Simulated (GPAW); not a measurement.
# Full monolayers on Rh(100): dipole and work function

One adsorbate to each surface atom of Rh(100). How do the overlayers move the work function, and does the slab's dipole account for it?

**Method.** GPAW 26.7.0, plane waves with PAW setups, PBE; 4 layers of Rh at the tabulated lattice constant, the lower ones held, adsorbate and upper ones relaxed in a 1×1 cell of 7.220 Å², a dipole layer in the vacuum. The dipole counts positive along the outward normal of the covered face; e/ε0 = 180.95 V Å.

The runs, one held back:

| adsorbate | height (Å) | dipole (e Å) | bare face (eV) | covered face (eV) |
| --- | --- | --- | --- | --- |
| C | 0.70 | −0.0226 | 4.94 | 5.51 |
| Cl | 1.91 | −0.0110 | 5.09 | 5.37 |
| B | 1.41 | 0.0039 | 4.97 | 4.87 |
| Si | 2.32 | 0.0114 | 5.04 | 4.76 |
| Li | 1.80 | 0.0854 | 5.05 | 2.91 |
| Mg | 2.30 | 0.0385 | 5.06 | ? |

To predict: What is the work function of the face covered with Mg?

**Working.** A layer of dipoles p on area A makes a potential step of −e p/(ε0 A), so the covered face lies below the bare one by 180.95 × 0.0385 / 7.220 = 0.96 eV, which gives 5.06 − 0.96 = 4.10 eV; the run gives 4.09 eV. Over the whole set the covered face runs from 5.51 eV (C) to 2.91 eV (Li), while the bare lower face stays between 4.94 and 5.09 eV. Among the 6 single atoms the step follows the electronegativity closely (r = 0.89). The agreement is built in: with a dipole layer the step equals the dipole term up to numerical noise, so it checks the arithmetic, not the physics.

Caveats: One starting site was tried for each adsorbate, and a full monolayer is often more than a real surface holds. 4 layers are thin, so the bare face feels the overlayer. No run was spin-polarised, so magnetic states weren't tested.

Wall times in the study that this comes from, which may hold more runs than are used here (GPAW, PBE, 5 atoms, k-mesh 12×12), on shared hosts:

| run | formula | cutoff | hardware | wall time |
| --- | --- | --- | --- | --- |
| relaxation | Rh4C | 500 eV | 1 thread of Arm Neoverse V1 | 31 min |
| whole script | Rh4C | 500 eV | 1 thread of Arm Neoverse V1 | 3.2 min |
| relaxation | Rh4Cl | 400 eV | 1 thread of Arm Neoverse V2 | 26 min |
| whole script | Rh4Cl | 400 eV | 1 thread of Arm Neoverse V2 | 2.6 min |
| relaxation | SiRh4 | 400 eV | 1 thread of Arm Neoverse V2 | 39 min |
| whole script | SiRh4 | 400 eV | 1 thread of Arm Neoverse V2 | 3 min |
| relaxation | LiRh4 | 400 eV | 1 thread of Arm Neoverse V1 | 58 min |
| whole script | LiRh4 | 400 eV | 1 thread of Arm Neoverse V1 | 6.2 min |
| relaxation | MgRh4 | 400 eV | 1 thread of Arm Neoverse V1 | 1.5 h |
| whole script | MgRh4 | 400 eV | 1 thread of Arm Neoverse V1 | 7.4 min |
| relaxation | BRh4 | 500 eV | 1 thread of Arm Neoverse V1 | 1.6 h |
| whole script | BRh4 | 500 eV | 1 thread of Arm Neoverse V1 | 16 min |
